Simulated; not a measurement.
Entries from a set of simulations; values are calculated unless marked as measured.

```json
{"subject": "Zn5Co, from a guessed structure to a relaxed one", "lattice_ang": [[2.6382, 0.0, 0.0], [-1.3191, 2.2847, 0.0], [0.0, 0.0, 13.0791]], "atoms": [["Zn", 0.3333, 0.6667, 0.1505], ["Zn", 0.0, 1.0, 0.324], ["Zn", 0.3333, 0.6667, 0.5], ["Zn", 0.0, 1.0, 0.676], ["Zn", 0.3333, 0.6667, 0.8495], ["Co", 0.0, 1.0, 1.0]], "method": "DFT, PBEsol, plane-wave PAW, files of the set soft_1, scalar-relativistic, ferromagnetic start, cell and ions relaxed at zero pressure; PAW set soft_1", "program": "unnamed code", "settings": "cutoff 420 eV, 10×10×2 k-mesh, Fermi-Dirac occupations, smearing width 0.05 eV, collinear spin, PAW set soft 1, starting moments 0 0 0 0 0 2 μB", "cost": "1 run, 63 s in all on 4 threads of AMD EPYC 9B14 (Zen 4), shared host (the runs of this entry)", "notes": "The run is spin-polarised, with a total moment of 1.19 μB a cell (absolute 1.38).", "results": {"space_group_relaxed": "P-6m2", "conventional_cell": "a = 2.638, b = 2.638, c = 13.079 Å; α = 90.0°, β = 90.0°, γ = 120.0°", "volume_per_atom": "13.14 Å³ (guess 16.10)", "total_moment": "1.19 μB in the cell of 6 atoms"}}
```

[Logs are printed without paths, hosts, clocks, repeated set-up lines and the standing remarks that a program may print on its own settings, such as how far it seeks lower states.]

[Hosts, paths, dates, database ids (printed as entryN), source tags and the programs' standing remarks are cut or masked in the printed files.]
